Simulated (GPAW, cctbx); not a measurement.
## Bonding in BiPt as X-rays see it

Question: by how much does bonding change the X-ray structure factors of BiPt, how firmly does DFT give the change, and what does a routine refinement make of it?

The structure was built from the NiAs structure type, with a starting volume within about 10 % of a database entry's, and then relaxed; it need not be the stable form. All numbers below are calculated.

## 1. Relax the structure

The density hangs on the geometry, so cell and atoms are relaxed first, with the symmetry held. The cutoff is set higher than for the density because stress converges slowly with plane waves.

Settings: GPAW 26.7.0, PBE, 570 eV, 5×5×3 k-points (along the axes of the calculation cell), Fermi–Dirac width 0.1 eV, BFGS to 0.03 eV/Å.

```text
cell
1.0
     4.079380534    0.000000000    0.000000000
    -2.039690267    3.532847174    0.000000000
     0.000000000    0.000000000    6.204168453
Bi Pt
2 2
Direct
0.000000000 0.000000000 0.000000000
0.000000000 0.000000000 0.500000000
0.333333333 0.666666667 0.250000000
0.666666667 0.333333333 0.750000000
```

```console
$ OMP_NUM_THREADS=1 mpirun -n 4 gpaw python run.py > gpaw.log
```

```text
BFGS:    0      -21.622782        2.856576
BFGS:    1      -21.761219        2.424631
BFGS:    2      -22.056285        1.101996
BFGS:    3      -22.113111        0.535233
...
BFGS:    8      -22.352606        0.205161
BFGS:    9      -22.356194        0.039988
BFGS:   10      -22.356380        0.005661
cell  3.8583 3.8583 7.4200  90.00 90.00 120.00
volume 95.661 A^3, largest force 0.000 eV/A, largest stress 0.04 GPa
```

The cell moved far, while the k-mesh and basis were chosen for the start, so the final shape may be somewhat biased.

After 10 steps the volume has changed by +7.0 % and the energy by -0.734 eV; the largest stress left is 0.04 GPa. It took 2.8 min on 4 cores of Arm Neoverse N1 (shared host), peak memory 1 GiB.

Relaxed structure: P6_3/mmc (no. 194), a = 3.8583 Å, b = 3.8583 Å, c = 7.4200 Å, α = 90.00°, β = 90.00°, γ = 120.00°.

| atom | mult. | x | y | z |
| --- | --- | --- | --- | --- |
| Bi1 | 2 | 0 | 0 | 0 |
| Pt1 | 2 | 1/3 | 2/3 | 1/4 |

## 2. The all-electron density

X-rays see the whole electron density, so the PAW density is rebuilt with its core regions. Subtracting spherical free atoms from the same code cancels the cores and leaves the deformation density Δρ, the part due to bonding.

Settings: PBE, 450 eV, 7×7×3 k-points (along the axes of the calculation cell), Fermi–Dirac width 0.1 eV; primitive cell of 4 atoms.

```console
$ OMP_NUM_THREADS=1 mpirun -n 4 gpaw python run.py > gpaw.log
```

```text
|iter:   1|       0s |  -22.560809 | +0.07 |       |
|iter:   2|       1s |  -22.558379 | -2.27 | -1.49 |
|iter:   3|       2s |  -22.431530 | -1.92 | -1.50 |
...
|iter:   8|       9s |  -22.369410c| -6.09 | -4.04c|
|iter:   9|      11s |  -22.369409c| -7.25 | -4.54c|
|iter:  10|      11s |  -22.369409c| -8.04c| -5.31c|
```

```text
grid (40, 40, 80)  electrons 322.000  moved by bonding 0.727 e
deformation density beyond 0.5 A of the nuclei: max 0.051, min -0.166 e/A^3
atom        x       y       z   Voronoi charge  moment
Bi1    0.0000  0.0000  0.0000      0.169       0.00
Bi2    0.0000  0.0000  0.5000      0.169       0.00
Pt3    0.3333  0.6667  0.2500     -0.169       0.00
Pt4    0.6667  0.3333  0.7500     -0.169       0.00
mean inner potential of superposed free atoms 24.265 V
total magnetic moment 0.000 muB
```

Deformation density in a plane through the shortest contact of the Bi atom at the origin, in 0.01 e/Å³ (clipped at ±99); x from -1.6 to 4.5 Å, y from 2.4 down to -2.4 Å:

```text
 -2   3   3  -2 -12 -10   2   0   1   0  -1  -1   0   0   0   0
 -2   1   2   1   0   1   1   1   1   0   0   0   0  -1  -2  -3
  0   0   1   3   5   4   3   1   1   0   1   1   1   1  -1  -4
  1   0  -1   0   2   2   1   0   1   1   1   0   1   3   2  -2
  2   0  -3  -2   0  -1  -3   0   2   1   1  -4  -2   2   4   1
  4   1  -1  -2   .  -1  -2   1   4   2  -1   . -11  -1   2   1
  5   2   0   .   .   .   0   3   5  -2   .   .   .  -5   0   1
  4   1  -2  -1   .  -2  -1   2   4  -1 -10   .  -1   0   1   1
  2   0  -3  -1   0  -2  -3   0   2   1  -1  -2   2   1   1   0
  1   0   1   2   2   0  -1   0   1   3   4   4   3   2   1   0
  1   1   3   5   5   3   1   0   0   1   3   3   2   1   1   1
  1   1   2   0   0   1   2   1  -2  -3   0  -1  -3  -1   1   2
  1   0   1 -12 -10  -1   3   2  -2  -1   0  -1  -2  -1   3   2
```

Atoms in or within 0.15 Å of the plane: Bi (0.0, 0.0), Pt (2.9, 0.0) Å. Dots mark points within about 0.45 Å of a nucleus; large values next to them are atomic features.

Pt gains most (-0.17 e) and Bi loses most (+0.17 e), as electronegativity suggests. Along the shortest contact from the Bi atom at the map's origin, Bi–Pt at 2.90 Å, Δρ is +0.05 e/Å³ at the midpoint and highest, +0.05, 1.53 Å from Bi (points within 0.5 Å of a nucleus left out): little piles up between the atoms. Point values carry grid noise of about 0.01 e/Å³. The run needed 10 iterations, 22 s.

## 3. Structure factors

The Fourier components of Δρ, added to those of the free atoms, give the static X-ray structure factors; the Mott–Bethe relation turns them into the Fourier components V of the potential that fast electrons feel.

```text
static structure factors of the conventional cell: F in electrons, V (Mott-Bethe) in volts
   h  k  l      d  |F| table  |F| free   |F| DFT   change   |V| free  |V| DFT  change %
   0  0  2  3.7100     8.171     8.204     7.996   -0.208     1.184    1.322     11.6
   1  0  0  3.3414    78.417    78.390    78.301   -0.089     5.141    5.189      0.9
   1  0  1  3.0467   119.855   119.772   119.748   -0.024     6.817    6.828      0.2
   1  0  2  2.4828   206.354   206.260   206.094   -0.166    11.147   11.196      0.4
   1  0  3  1.9880   107.758   107.664   107.420   -0.244     5.195    5.241      0.9
   1  1  0  1.9292   254.244   254.102   253.874   -0.228    12.108   12.148      0.3
   0  0  4  1.8550   251.091   250.943   250.721   -0.221    11.716   11.752      0.3
   1  1  2  1.7116     7.648     7.773     7.998    0.225     0.313    0.281    -10.1
   2  0  0  1.6707    66.288    66.345    66.347    0.002     2.896    2.896     -0.0
   2  0  1  1.6299   100.670   100.544   100.316   -0.228     4.399    4.428      0.7
   1  0  4  1.6218    65.618    65.676    65.761    0.085     2.814    2.803     -0.4
   2  0  2  1.5234   177.391   177.302   177.378    0.076     7.416    7.408     -0.1
   2  0  3  1.3844    94.203    94.105    94.145    0.040     3.765    3.761     -0.1
   1  0  5  1.3563    93.351    93.262    93.311    0.049     3.688    3.683     -0.1
```

The largest X-ray change is -0.24 e on 103, 0.2 % of |F|. For electrons V goes as (Z − F)/g², so a change of F counts against Z − F, which is small at low angle and wherever the atoms' terms cancel: |V| of 002 moves by +11.6 % (1.18 to 1.32 V) against -2.5 % in |F|. The last three rows still change by up to 0.08 e; the table stops while the angles are still low. The tabulated Hartree–Fock atoms differ from the free DFT atoms by up to 0.15 e, so the choice of reference atom matters too.

## 4. How cheap can the run be?

Cutoff and k-mesh: one is changed at a time, to find what the result needs.

| run | ΔF 103 (e) | ΔF 110 (e) | ΔF 201 (e) | q(Pt) (e) | moved (e) | time |
| --- | --- | --- | --- | --- | --- | --- |
| 450 eV 7×7×3 | -0.244 | -0.228 | -0.228 | -0.169 | 0.727 | 22 s |
| 250 eV 7×7×3 | -0.260 | -0.260 | -0.228 | -0.162 | 0.787 | 12 s |
| 350 eV 7×7×3 | -0.247 | -0.238 | -0.229 | -0.173 | 0.736 | 20 s |
| 750 eV 7×7×3 | -0.243 | -0.228 | -0.231 | -0.172 | 0.769 | 37 s |
| 450 eV 2×2×1 | -0.273 | -0.142 | -0.215 | -0.239 | 0.795 | 10 s |
| 450 eV 4×4×2 | -0.245 | -0.273 | -0.254 | -0.179 | 0.778 | 14 s |

Within 0.01 e of the base on all three: 350 eV 7×7×3 and 750 eV 7×7×3. The largest error, 0.086 e, comes with 450 eV 2×2×1. Times are from shared hosts.

## 5. What a spherical-atom refinement makes of it

Routine crystallography fits spherical atoms. To see the bias, intensities are simulated from tabulated atoms plus the DFT change ΔF, so that bonding alone can misfit (5898 reflections of the full sphere, merged to the counts below, to 0.4 Å, 1.5 % proportional noise plus counting noise, assumed isotropic U as listed, Δρ smeared by the mean U) and refined with cctbx over different ranges.

| range | data | R1 | GooF | U Bi1 (true 0.0061) | U Pt1 (true 0.0063) | largest shift (Å) | Δρ max, min (e/Å³) |
| --- | --- | --- | --- | --- | --- | --- | --- |
| all data | 340 | 0.0032 | 0.98 | 0.0061 | 0.0063 | 0.0000 | 0.56, -0.48 |
| low resolution, d > 0.84 | 45 | 0.0030 | 1.20 | 0.0060 | 0.0062 | 0.0000 | 0.35, -0.39 |
| high order, d < 0.75 | 278 | 0.0034 | 0.95 | 0.0061 | 0.0063 | 0.0000 | 0.50, -0.32 |
| occupancies free, d > 0.7 | 74 | 0.0028 | 1.08 | 0.0061 | 0.0063 | 0.0000 | 0.34, -0.35 |

With all data GooF is 0.98, so at this noise the bonding hardly shows; the top residual peak, near noise level, lies 0.55 Å from Bi and 2.58 Å from Pt. No U is off by more than 3 s.u. at low resolution. Symmetry fixes every coordinate, so the shifts are zero by construction. With Bi1 held at 1 and the scale free, the other occupancies refine to Pt1 1.001(0.001), within three s.u. of full.

## 6. Answer

Bonding moves 0.73 e in the primitive cell of BiPt and changes the structure factors of the conventional cell in the table above by at most 0.24 e (103, 0.2 %), and among reflections above 2 % of the strongest by up to 2.9 % (112). The shortest bond, Bi–Pt, has Δρ = +0.05 e/Å³ at its midpoint. Within 0.01 e of the base on all three: 350 eV 7×7×3 and 750 eV 7×7×3. The largest error, 0.086 e, comes with 450 eV 2×2×1. With all data GooF is 0.98, so at this noise the bonding hardly shows. Limits: static density, frozen cores, no spin–orbit coupling.

[Outputs are excerpts: Python notices, other lines and further rows are left out; steps that failed or that the build refused (PBEsol, TPSS) are not shown.]

[Logs are printed without paths, hosts, clocks, repeated set-up lines and the standing remarks that a program may print on its own settings, such as how far it seeks lower states.]
